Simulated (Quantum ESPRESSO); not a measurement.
# 1T-BiTeI, 1 layer: a series in biaxial strain, part 4 of 7

Aim: how the results for 1T-BiTeI, 1 layer change with biaxial strain.

Quantum ESPRESSO 7.5; plane-wave DFT, PBE, GBRV ultrasoft pseudopotentials.

So far. Step 2 (Variable-cell relaxation of the reference):  The last row is no step: it is a fresh SCF in the final cell with a new plane-wave basis, -0 meV from the row before. Step 3 (Relaxing the ions, -4 %): The relaxation lowers the energy by 14 meV an atom.

## 6. Band structure, -4 %

Bands along a path place the edges.

m0.bands.in

```
&control
  prefix = 'm0.bands'
  outdir = './out'
  pseudo_dir = './pseudo'
  calculation = 'bands'
  tefield = .true.
  dipfield = .true.
/
&system
  ibrav = 0
  nat = 3
  ntyp = 3
  ecutwfc = 40
  ecutrho = 200
  occupations = 'smearing'
  smearing = 'fd'
  degauss = 0.002
  edir = 3
  emaxpos = 0.97
  eopreg = 0.04
  eamp = 0.0
  nbnd = 20
/
&electrons
  conv_thr = 1e-07
  mixing_beta = 0.4
  electron_maxstep = 120
  mixing_mode = 'plain'
/
ATOMIC_SPECIES
  I   126.9045  i_pbe_v1.uspp.F.UPF
  Bi  208.9804  bi_pbe_v1.uspp.F.UPF
  Te  127.6000  te_pbe_v1.uspp.F.UPF
CELL_PARAMETERS angstrom
  4.24377064032000 0.00000000000000 0.00000000000000
  -2.12188532064000 3.67521318240000 0.00000000000000
  0.00000000000000 0.00000000000000 18.22564813900000
ATOMIC_POSITIONS crystal
  I   0.666666666700 0.333333333300 0.389734059000
  Bi  0.000000000000 0.000000000000 0.507931377700
  Te  0.333333333300 0.666666666700 0.606298126400
K_POINTS crystal_b
4
  0.0000000000 0.0000000000 0.0000000000 12
  0.5000000000 0.0000000000 0.0000000000 12
  0.3333333333 0.3333333333 0.0000000000 12
  0.0000000000 0.0000000000 0.0000000000 1
```

The run is started by

```sh
$ cp -r out/m0.scf.save out/m0.bands.save
$ cp out/m0.scf.xml out/m0.bands.xml
$ OMP_NUM_THREADS=1 mpirun -n 4 pw.x -nk 4 -in m0.bands.in > m0.bands.out
```

What it wrote:

```text
[banner, memory and clock lines left out]
Program PWSCF v.7.5 starts

          URL

     Presently no symmetry can be used with electric field

     Atomic positions and unit cell read from directory:
     ./out/m0.bands.save/

     G-vector sticks info

     bravais-lattice index     =            0
     lattice parameter (alat)  =       8.0196  a.u.
     unit-cell volume          =    1918.2889 (a.u.)^3
     number of atoms/cell      =            3
     number of atomic types    =            3
     number of electrons       =        28.00
     number of Kohn-Sham states=           20
     kinetic-energy cutoff     =      40.0000  Ry
     charge density cutoff     =     200.0000  Ry
     Exchange-correlation= SLA  PW   PBE  PBE
                           (   1   4   3   4   0   0   0)

     celldm(1)=   8.019564  celldm(2)=   0.000000  celldm(3)=   0.000000
     celldm(4)=   0.000000  celldm(5)=   0.000000  celldm(6)=   0.000000

     crystal axes: (cart. coord. in units of alat)
               a(1) = (   1.000000   0.000000   0.000000 )
               a(2) = (  -0.500000   0.866025   0.000000 )
               a(3) = (   0.000000   0.000000   4.294683 )

     reciprocal axes: (cart. coord. in units 2 pi/alat)
               b(1) = (  1.000000  0.577350 -0.000000 )
               b(2) = (  0.000000  1.154701  0.000000 )
               b(3) = (  0.000000 -0.000000  0.232846 )

     PseudoPot. # 1 for I  read from file:
     ./pseudo/i_pbe_v1.uspp.F.UPF
     Pseudo is Ultrasoft + core correction, Zval =  7.0
     Generated by new atomic code, or converted to UPF format
     Using radial grid of  893 points,  6 beta functions with:
                l(1) =   0
                l(2) =   0
                l(3) =   1
                l(4) =   1
                l(5) =   2
                l(6) =   2
     Q(r) pseudized with  8 coefficients,  rinner =    1.500   1.500   1.500
                                                       1.500   1.500

     PseudoPot. # 2 for Bi read from file:
     ./pseudo/bi_pbe_v1.uspp.F.UPF
     Pseudo is Ultrasoft + core correction, Zval = 15.0
     Generated by new atomic code, or converted to UPF format
     Using radial grid of  899 points,  6 beta functions with:
                l(1) =   0
                l(2) =   0
                l(3) =   1
                l(4) =   1
                l(5) =   2
                l(6) =   2
     Q(r) pseudized with  6 coefficients,  rinner =    1.000   1.000   1.000
                                                       1.000   1.000

     PseudoPot. # 3 for Te read from file:
     ./pseudo/te_pbe_v1.uspp.F.UPF
     Pseudo is Ultrasoft + core correction, Zval =  6.0
     Generated by new atomic code, or converted to UPF format
     Using radial grid of  891 points,  5 beta functions with:
                l(1) =   0
                l(2) =   0
                l(3) =   1
                l(4) =   1
                l(5) =   2
     Q(r) pseudized with  6 coefficients,  rinner =    1.800   1.800   1.800
                                                       1.800   1.800

     atomic species   valence    mass     pseudopotential
     I                 7.00   126.90450     I ( 1.00)
     Bi               15.00   208.98040     Bi( 1.00)
     Te                6.00   127.60000     Te( 1.00)

     No symmetry found

   Cartesian axes

     site n.     atom                  positions (alat units)
         1        I      tau(   1) = (   0.5000000   0.2886751   1.6737841  )
         2        Bi     tau(   2) = (   0.0000000   0.0000000   2.1814041  )
         3        Te     tau(   3) = (  -0.0000000   0.5773503   2.6038580  )

     number of k points=    37  Fermi-Dirac smearing, width (Ry)=  0.0020
                       cart. coord. in units 2pi/alat
        k(    1) = (   0.0000000   0.0000000   0.0000000), wk =   0.0540541
        k(    2) = (   0.0416667   0.0240563   0.0000000), wk =   0.0540541
        k(    3) = (   0.0833333   0.0481125   0.0000000), wk =   0.0540541
        k(    4) = (   0.1250000   0.0721688   0.0000000), wk =   0.0540541
        k(    5) = (   0.1666667   0.0962250   0.0000000), wk =   0.0540541
        k(    6) = (   0.2083333   0.1202813   0.0000000), wk =   0.0540541
        k(    7) = (   0.2500000   0.1443376   0.0000000), wk =   0.0540541
        k(    8) = (   0.2916667   0.1683938   0.0000000), wk =   0.0540541
        k(    9) = (   0.3333333   0.1924501   0.0000000), wk =   0.0540541
        k(   10) = (   0.3750000   0.2165064   0.0000000), wk =   0.0540541
        k(   11) = (   0.4166667   0.2405626   0.0000000), wk =   0.0540541
        k(   12) = (   0.4583333   0.2646189   0.0000000), wk =   0.0540541
        k(   13) = (   0.5000000   0.2886751   0.0000000), wk =   0.0540541
        k(   14) = (   0.4861111   0.3127314   0.0000000), wk =   0.0540541
        k(   15) = (   0.4722222   0.3367877   0.0000000), wk =   0.0540541
        k(   16) = (   0.4583333   0.3608439   0.0000000), wk =   0.0540541
        k(   17) = (   0.4444444   0.3849002   0.0000000), wk =   0.0540541
        k(   18) = (   0.4305556   0.4089564   0.0000000), wk =   0.0540541
        k(   19) = (   0.4166667   0.4330127   0.0000000), wk =   0.0540541
        k(   20) = (   0.4027778   0.4570690   0.0000000), wk =   0.0540541
        k(   21) = (   0.3888889   0.4811252   0.0000000), wk =   0.0540541
        k(   22) = (   0.3750000   0.5051815   0.0000000), wk =   0.0540541
        k(   23) = (   0.3611111   0.5292377   0.0000000), wk =   0.0540541
        k(   24) = (   0.3472222   0.5532940   0.0000000), wk =   0.0540541
        k(   25) = (   0.3333333   0.5773503   0.0000000), wk =   0.0540541
        k(   26) = (   0.3055556   0.5292377   0.0000000), wk =   0.0540541
        k(   27) = (   0.2777778   0.4811252   0.0000000), wk =   0.0540541
        k(   28) = (   0.2500000   0.4330127   0.0000000), wk =   0.0540541
        k(   29) = (   0.2222222   0.3849002   0.0000000), wk =   0.0540541
        k(   30) = (   0.1944444   0.3367877   0.0000000), wk =   0.0540541
        k(   31) = (   0.1666667   0.2886751   0.0000000), wk =   0.0540541
        k(   32) = (   0.1388889   0.2405626   0.0000000), wk =   0.0540541
        k(   33) = (   0.1111111   0.1924501   0.0000000), wk =   0.0540541
        k(   34) = (   0.0833333   0.1443376   0.0000000), wk =   0.0540541
        k(   35) = (   0.0555556   0.0962250   0.0000000), wk =   0.0540541
        k(   36) = (   0.0277778   0.0481125   0.0000000), wk =   0.0540541
        k(   37) = (   0.0000000   0.0000000   0.0000000), wk =   0.0540541

     Dense  grid:    91439 G-vectors     FFT dimensions: (  40,  40, 160)

[...]
-23.8369 -23.8275 -23.8185 -23.8149 -23.8146 -13.6950 -12.4829  -9.7336
    -3.9587  -3.2710  -2.7063  -2.5653  -1.6570  -1.4312   0.8655   1.5797
     1.9350   3.9760   4.3268   4.6653

          k = 0.2500 0.1443 0.0000 (  8162 PWs)   bands (ev):

   -23.8379 -23.8251 -23.8199 -23.8148 -23.8133 -13.5628 -12.4056  -9.8567
    -4.2672  -3.4634  -2.8689  -2.5960  -1.7218  -1.6404   0.9324   1.6748
     2.0001   3.9879   4.4111   4.7225

          k = 0.2917 0.1684 0.0000 (  8196 PWs)   bands (ev):

   -23.8391 -23.8229 -23.8213 -23.8149 -23.8116 -13.4184 -12.3212 -10.0057
    -4.5449  -3.6447  -3.0171  -2.5862  -1.8600  -1.7864   0.9953   1.7435
     1.9590   3.8949   4.5510   4.9235

          k = 0.3333 0.1925 0.0000 (  8212 PWs)   bands (ev):

   -23.8402 -23.8226 -23.8210 -23.8148 -23.8101 -13.2699 -12.2328 -10.1741
    -4.7812  -3.7883  -3.1449  -2.5895  -2.0411  -1.8456   1.0399   1.7875
     1.8635   3.7657   4.7519   5.1781

          k = 0.3750 0.2165 0.0000 (  8220 PWs)   bands (ev):

   -23.8413 -23.8236 -23.8197 -23.8143 -23.8087 -13.1293 -12.1442 -10.3492
    -4.9708  -3.8852  -3.2481  -2.6508  -2.1366  -1.8957   1.0617   1.7604
     1.8123   3.6406   4.9951   5.4503

          k = 0.4167 0.2406 0.0000 (  8228 PWs)   bands (ev):

   -23.8421 -23.8244 -23.8190 -23.8137 -23.8077 -13.0115 -12.0618 -10.5107
    -5.1100  -3.9390  -3.3237  -2.7562  -2.1546  -1.9336   1.0639   1.6792
     1.8243   3.5384   5.2705   5.7135

          k = 0.4583 0.2646 0.0000 (  8214 PWs)   bands (ev):

   -23.8426 -23.8248 -23.8187 -23.8131 -23.8070 -12.9323 -11.9987 -10.6299
    -5.1953  -3.9615  -3.3697  -2.8460  -2.1457  -1.9571   1.0567   1.6310
     1.8291   3.4714   5.5604   5.9233

          k = 0.5000 0.2887 0.0000 (  8226 PWs)   bands (ev):

   -23.8428 -23.8250 -23.8187 -23.8129 -23.8068 -12.9044 -11.9741 -10.6748
    -5.2240  -3.9669  -3.3852  -2.8802  -2.1401  -1.9651   1.0525   1.6155
     1.8303   3.4481   5.7541   6.0033

          k = 0.4861 0.3127 0.0000 (  8214 PWs)   bands (ev):

   -23.8426 -23.8250 -23.8187 -23.8129 -23.8068 -12.9025 -11.9699 -10.6790
    -5.2192  -3.9710  -3.4216  -2.8655  -2.1209  -1.9883   1.0829   1.6119
     1.8237   3.4680   5.7609   6.0140

          k = 0.4722 0.3368 0.0000 (  8206 PWs)   bands (ev):

   -23.8422 -23.8248 -23.8190 -23.8131 -23.8068 -12.8969 -11.9576 -10.6915
    -5.2049  -3.9849  -3.5127  -2.8325  -2.0700  -2.0535   1.1692   1.5981
     1.8099   3.5276   5.7812   6.0396

          k = 0.4583 0.3608 0.0000 (  8196 PWs)   bands (ev):

   -23.8415 -23.8246 -23.8195 -23.8134 -23.8068 -12.8877 -11.9371 -10.7126
    -5.1811  -4.0137  -3.6263  -2.7951  -2.1491  -2.0029   1.2964   1.5683
     1.8036   3.6261   5.8142   6.0720

          k = 0.4444 0.3849 0.0000 (  8196 PWs)   bands (ev):

   -23.8406 -23.8242 -23.8201 -23.8138 -23.8069 -12.8756 -11.9086 -10.7422
    -5.1484  -4.0658  -3.7360  -2.7581  -2.2604  -1.9365   1.4325   1.5343
     1.8180   3.7624   5.8589   6.1101

          k = 0.4306 0.4090 0.0000 (  8202 PWs)   bands (ev):

   -23.8396 -23.8238 -23.8208 -23.8143 -23.8070 -12.8609 -11.8723 -10.7802
    -5.1072  -4.1461  -3.8270  -2.7217  -2.3729  -1.8844   1.4408   1.6130
     1.8641   3.9355   5.9136   6.1539

          k = 0.4167 0.4330 0.0000 (  8188 PWs)   bands (ev):

   -23.8383 -23.8233 -23.8217 -23.8148 -23.8071 -12.8444 -11.8286 -10.8265
    -5.0586  -4.2456  -3.9030  -2.6856  -2.4734  -1.8547   1.3899   1.7112
     1.9563   4.1446   5.9752   6.1980

          k = 0.4028 0.4571 0.0000 (  8182 PWs)   bands (ev):

   -23.8370 -23.8228 -23.8225 -23.8155 -23.8073 -12.8271 -11.7780 -10.8806
    -5.0043  -4.3469  -3.9767  -2.6522  -2.5508  -1.8504   1.3449   1.7695
     2.0776   4.3889   6.0383   6.1998

          k = 0.3889 0.4811 0.0000 (  8194 PWs)   bands (ev):

   -23.8357 -23.8237 -23.8220 -23.8162 -23.8074 -12.8099 -11.7217 -10.9411
    -4.9478  -4.4350  -4.0562  -2.6372  -2.5857  -1.8693   1.3124   1.8078
     2.1895   4.6675   6.0965   6.1832

          k = 0.3750 0.5052 0.0000 (  8226 PWs)   bands (ev):

   -23.8345 -23.8248 -23.8214 -23.8169 -23.8076 -12.7941 -11.6617 -11.0059
    -4.8956  -4.4971  -4.1429  -2.6516  -2.5696  -1.9048   1.2931   1.8361
     2.2729   4.9760   6.1419   6.1789

          k = 0.3611 0.5292 0.0000 (  8208 PWs)   bands (ev):

   -23.8333 -23.8257 -23.8206 -23.8176 -23.8076 -12.7810 -11.6022 -11.0698
    -4.8587  -4.5202  -4.2327  -2.6552  -2.5510  -1.9458   1.2848   1.8563
     2.3242   5.3014   6.1302   6.2196

          k = 0.3472 0.5533 0.0000 (  8202 PWs)   bands (ev):

   -23.8326 -23.8263 -23.8199 -23.8183 -23.8077 -12.7721 -11.5527 -11.1228
    -4.8439  -4.4993  -4.3177  -2.6446  -2.5452  -1.9786   1.2833   1.8681
     2.3487   5.5966   6.0995   6.2734

          k = 0.3333 0.5774 0.0000 (  8190 PWs)   bands (ev):

   -23.8323 -23.8265 -23.8195 -23.8187 -23.8077 -12.7687 -11.5315 -11.1455
    -4.8423  -4.4683  -4.3675  -2.6339  -2.5491  -1.9911   1.2838   1.8718
     2.3550   5.7188   6.1207   6.2951

          k = 0.3056 0.5292 0.0000 (  8208 PWs)   bands (ev):

   -23.8331 -23.8259 -23.8204 -23.8179 -23.8077 -12.7851 -11.6137 -11.0549
    -4.8310  -4.5568  -4.2168  -2.7076  -2.4961  -1.9457   1.2740   1.8632
     2.3406   5.5350   5.8155   6.1603

          k = 0.2778 0.4811 0.0000 (  8202 PWs)   bands (ev):

   -23.8345 -23.8247 -23.8213 -23.8173 -23.8075 -12.8414 -11.7730 -10.8640
    -4.7881  -4.6044  -3.9902  -2.8238  -2.4040  -1.8427   1.2400   1.8520
     2.3068   5.2613   5.4462   5.8479

          k = 0.2500 0.4330 0.0000 (  8226 PWs)   bands (ev):

   -23.8358 -23.8239 -23.8218 -23.8170 -23.8077 -12.9431 -11.9354 -10.6415
    -4.7212  -4.5547  -3.7499  -2.8872  -2.3229  -1.7203   1.2026   1.8373
     2.2527   4.9454   5.2269   5.5336

          k = 0.2222 0.3849 0.0000 (  8228 PWs)   bands (ev):

   -23.8366 -23.8238 -23.8218 -23.8168 -23.8084 -13.0852 -12.0809 -10.4123
    -4.6146  -4.4284  -3.5159  -2.8549  -2.2680  -1.5982   1.1886   1.7977
     2.1830   4.6591   5.0872   5.2776

          k = 0.1944 0.3368 0.0000 (  8206 PWs)   bands (ev):

   -23.8369 -23.8243 -23.8213 -23.8164 -23.8096 -13.2526 -12.2083 -10.1918
    -4.4566  -4.2424  -3.3065  -2.7161  -2.2366  -1.4862   1.1965   1.7175
     2.1155   4.4396   4.8794   5.1841

          k = 0.1667 0.2887 0.0000 (  8196 PWs)   bands (ev):

   -23.8368 -23.8255 -23.8204 -23.8159 -23.8114 -13.4272 -12.3213  -9.9930
    -4.2570  -3.9844  -3.1384  -2.4913  -2.2088  -1.3889   1.1950   1.5961
     2.0663   4.2798   4.6499   5.0319

          k = 0.1389 0.2406 0.0000 (  8184 PWs)   bands (ev):

   -23.8364 -23.8271 -23.8192 -23.8154 -23.8133 -13.5936 -12.4219  -9.8253
    -4.0188  -3.6518  -3.0234  -2.2221  -2.1587  -1.3067   1.1537   1.4483
     2.0157   4.1375   4.4656   4.8691

          k = 0.1111 0.1925 0.0000 (  8162 PWs)   bands (ev):

   -23.8359 -23.8291 -23.8177 -23.8156 -23.8145 -13.7407 -12.5095  -9.6935
    -3.7448  -3.2732  -2.9361  -2.0919  -1.9449  -1.2418   1.0742   1.2986
     1.8949   3.9762   4.3213   4.8721

          k = 0.0833 0.1443 0.0000 (  8146 PWs)   bands (ev):

   -23.8354 -23.8311 -23.8173 -23.8160 -23.8143 -13.8611 -12.5817  -9.5976
    -3.4794  -2.9620  -2.7268  -2.0016  -1.7273  -1.2137   0.9881   1.1709
     1.6515   3.8107   4.2091   4.9819

          k = 0.0556 0.0962 0.0000 (  8142 PWs)   bands (ev):

   -23.8350 -23.8329 -23.8183 -23.8149 -23.8140 -13.9500 -12.6357  -9.5342
    -3.3264  -2.6918  -2.3752  -1.8860  -1.5884  -1.2737   0.9067   1.0856
     1.3455   3.6650   4.1306   4.7961

          k = 0.0278 0.0481 0.0000 (  8141 PWs)   bands (ev):

   -23.8346 -23.8341 -23.8190 -23.8141 -23.8139 -14.0044 -12.6691  -9.4987
    -3.2829  -2.3398  -2.1541  -1.7240  -1.5182  -1.4380   0.7233   1.0902
     1.1587   3.5607   4.0803   4.6659

          k = 0.0000 0.0000 0.0000 (  8121 PWs)   bands (ev):

   -23.8344 -23.8344 -23.8192 -23.8139 -23.8139 -14.0227 -12.6804  -9.4873
    -3.2758  -2.0986  -2.0986  -1.7350  -1.4950  -1.4950   0.5980   1.1141
     1.1141   3.5214   4.0620   4.6187

     XML data file, pseudopotentials, collected wavefunctions

                                        0.00s GPU  (     548 calls)
[key lines of the parts left out:]
Dipole field          0.0005 Ry au,
```

The job ended after 32 s (4 MPI ranks of Arm Neoverse V1, shared host; peak memory 0.38 GiB; 2.2 min of CPU time).

Read from the output:

| Quantity | Value |
| --- | --- |
| conduction bottom, on the run's zero | 0.5980 eV |

Band numbers count within the set of bands kept for display. The electronic bands at the labelled points (eV, zero at the highest filled level of the SCF mesh; v1 is the highest filled band, c1 the lowest empty one):

```
  point     v4     v3     v2     v1    c1    c2    c3    c4
      Γ  -0.88  -0.52  -0.28  -0.28  1.81  2.33  2.33  4.74
halfway  -1.66  -1.38  -0.51  -0.43  2.15  2.89  3.21  5.20
      M  -2.17  -1.67  -0.93  -0.75  2.27  2.83  3.04  4.66
halfway  -2.69  -1.47  -1.26  -0.64  2.60  2.92  3.17  5.36
      K  -3.15  -1.42  -1.34  -0.78  2.50  3.09  3.57  6.93
halfway  -1.92  -1.28  -1.00  -0.18  2.41  2.81  3.28  5.49
      Γ  -0.88  -0.52  -0.28  -0.28  1.81  2.33  2.33  4.74
```

Along this path the valence top lies between K and Γ and the conduction bottom at Γ.

[end of part 4 of 7]

[Logs are printed without paths, hosts, clocks, repeated set-up lines and the standing remarks that a program may print on its own settings, such as how far it seeks lower states.]

[Hosts, paths, dates, database ids (printed as entryN), source tags and the programs' standing remarks are cut or masked in the printed files.]

[Maps of the electrostatic potential energy from the unnamed code leave out the sawtooth potential of an applied field or a dipole correction, so their vacuum need not be flat; planar profiles and work functions include it.]
